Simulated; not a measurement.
## Tl2S (model cell, started as cuprite), mode at Γ of 147.2i cm⁻¹, pattern of space group no. 160: energy from the parent against largest atomic shift, fitted and tested on a withheld row

System: Tl2S (model cell, started as cuprite), mode at Γ of 147.2i cm⁻¹, pattern of space group no. 160, 2 S and 4 Tl in the cell. Cell as run: a = 6.637, b = 6.637, c = 6.637 Å, angles 90.0, 90.0, 90.0°, 6 atoms. From the study “Tl2S (model cell, started as cuprite): following an unstable mode”.

Method: DFT PBEsol, scalar-relativistic, plane waves, PAW. Settings shared by all rows: cutoff 420 eV, 6×6×6 k-mesh, Methfessel-Paxton occupations, smearing width 0.2 eV. Each path keeps the symmetry of its pattern, so a lower phase may lie along a pattern not tried. Spin-orbit coupling is left out, which can matter for the heavy elements here. The starting cell was built on a prototype and not taken from a measurement, so the phase need not exist.

Results; the value marked ? is withheld:

| largest atomic shift (Å) | energy from the parent (meV/atom) |
| --- | --- |
| 0 | 0.00 |
| 0.04 | ? |
| 0.08 | -2.89 |
| 0.14 | -7.79 |
| 0.22 | -15.31 |
| 0.32 | -22.84 |
| 0.45 | -18.60 |
| 0.6 | 28.48 |

**Question.** Fit the rows given and predict the energy from the parent at largest atomic shift = 0.04 Å.

**Law.** Measured from the parent, where it is zero, the energy is expanded in even powers of the amplitude, as for a mode whose two signs are alike. In symbols, E = c2 u² + c4 u⁴ + c6 u⁶, with energy from the parent in meV/atom.

**Fit.** Least squares on 6 rows gives c2 = -393.549, c4 = 1728.87 and c6 = -1155.86.

| largest atomic shift (Å) | computed | fit | computed − fit |
| --- | --- | --- | --- |
| 0.08 | -2.89 | -2.448 | -0.442 |
| 0.14 | -7.79 | -7.058 | -0.732 |
| 0.22 | -15.31 | -15.129 | -0.181 |
| 0.32 | -22.84 | -23.412 | 0.572 |
| 0.45 | -18.60 | -18.397 | -0.203 |
| 0.6 | 28.48 | 28.456 | 0.024 |

The quadratic term is negative, so the parent is unstable along this mode; the fit's minimum lies at u = 0.362 Å, 24.5 meV/atom down.

**Prediction.** At largest atomic shift = 0.04 Å the law predicts -0.625 meV/atom. The computed value is -0.76 meV/atom, 0.135 below the prediction. The row lies between zero, where the law vanishes, and the first fitted row, so this is an interpolation. The miss is smaller than the rms residual of the fit, 0.434.

Wall times in the study that this comes from, which may hold more runs than are used here (PBEsol, Tl2S, 6 atoms, cutoff 420 eV), all on 8 threads of Arm Neoverse N1, shared host:

| run | k-mesh | q-mesh | runs | wall time |
| --- | --- | --- | --- | --- |
| SCF | 4×4×4 | – | 1 | 1.8 s |
| cell relaxation | 6×6×6 | – | 4 | 6.6 s to 2 min each |
| SCF | 6×6×6 | – | 18 | 3 to 11 s each |
| DFPT phonons | 6×6×6 | – | 1 | 57 s |
| DFPT phonons | 6×6×6 | 2×2×2 | 1 | 4.4 min |
| cell relaxation | 6×6×8 | – | 1 | 35 s |
| DFPT phonons | 6×6×8 | – | 1 | 99 s |

[Hosts, paths, dates, database ids (printed as entryN), source tags and the programs' standing remarks are cut or masked in the printed files.]
